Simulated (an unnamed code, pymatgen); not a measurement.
**V2CdSe4: calculated diffraction lines**

Space group P-42m (no. 111), a = 5.5633 Å, c = 5.6570 Å.

| site | atom | x | y | z |
| --- | --- | --- | --- | --- |
| 1a | Cd | 0 | 0 | 0 |
| 4n | Se | 0.7234 | 0.7234 | 0.2606 |
| 2f | V | 0 | 1/2 | 1/2 |

The structure is made up (other elements in a known structure type) and was relaxed with DFT (PBEsol) in that symmetry; it need not be stable.

Q: Which lines appear with Cu Kα1 X-rays, λ = 1.54056 Å between 10° and 50°, and how strong are they (lines of intensity 1 or more; isotropic B of 1.05 Å² (Cd), 1.4 Å² (Se) and 1.11 Å² (V))?

```csv
2θ (°),d (Å),I,hkl
15.917,5.5633,5.1,100
22.395,3.9666,16.9,101
27.596,3.2297,100.0,111
31.606,2.8285,1.1,002
32.152,2.7817,1.6,200
35.577,2.5213,9.7,102
36.070,2.4880,9.0,210
39.537,2.2775,11.5,211
45.708,1.9833,40.9,202
46.110,1.9669,18.8,220
48.702,1.8681,1.2,212
49.085,1.8544,4.4,300
```

The strongest lines are 111 at 27.60°, 202 at 45.71° and 220 at 46.11°. Calculated with pymatgen: kinematic powder X-ray diffraction, neutral independent atoms without anomalous dispersion, Lorentz-polarisation factor of an unpolarised beam without monochromator.

Intensity goes as |F|² × multiplicity × Lorentz-polarisation factor, with F = Σ f exp(−B s²) × Σ exp 2πi(hx + ky + lz) over the elements, s = sin θ/λ (f in electrons):

| hkl | s (Å⁻¹) | Cd: f·T × phase sum | Se: f·T × phase sum | V: f·T × phase sum | abs F | m | LP | I |
| --- | --- | --- | --- | --- | --- | --- | --- | --- |
| 111 | 0.155 | 40.61 × (1.00) | 28.00 × (-0.01-3.88i) | 18.03 × (2.00) | 132.9 | 8 | 32.3 | 100.0 |
| 220 | 0.254 | 33.41 × (1.00) | 22.71 × (3.57) | 14.24 × (2.00) | 142.9 | 4 | 10.5 | 18.8 |
| 102 | 0.198 | 37.47 × (1.00) | 25.60 × (0.66) | 16.33 × (0.00) | 54.4 | 8 | 18.7 | 9.7 |

For 111, |F| is 70 % of what all atoms in phase would give; for 102 it is 32 %.

Run times and hardware (V2CdSe4), all on 4 threads of Arm Neoverse V1, shared host:

| program | run | level | atoms | k-mesh | cutoff | wall time |
| --- | --- | --- | --- | --- | --- | --- |
| pymatgen | X-ray powder pattern | – | – | – | – | 1.3 s |
| unnamed code | cell relaxation | PBEsol, spin-polarised | 7 | 5×5×5 | 420 eV | 1.8 min |

[Logs are printed without paths, hosts, clocks, repeated set-up lines and the standing remarks that a program may print on its own settings, such as how far it seeks lower states.]

[A formula made up here can match a known compound.]
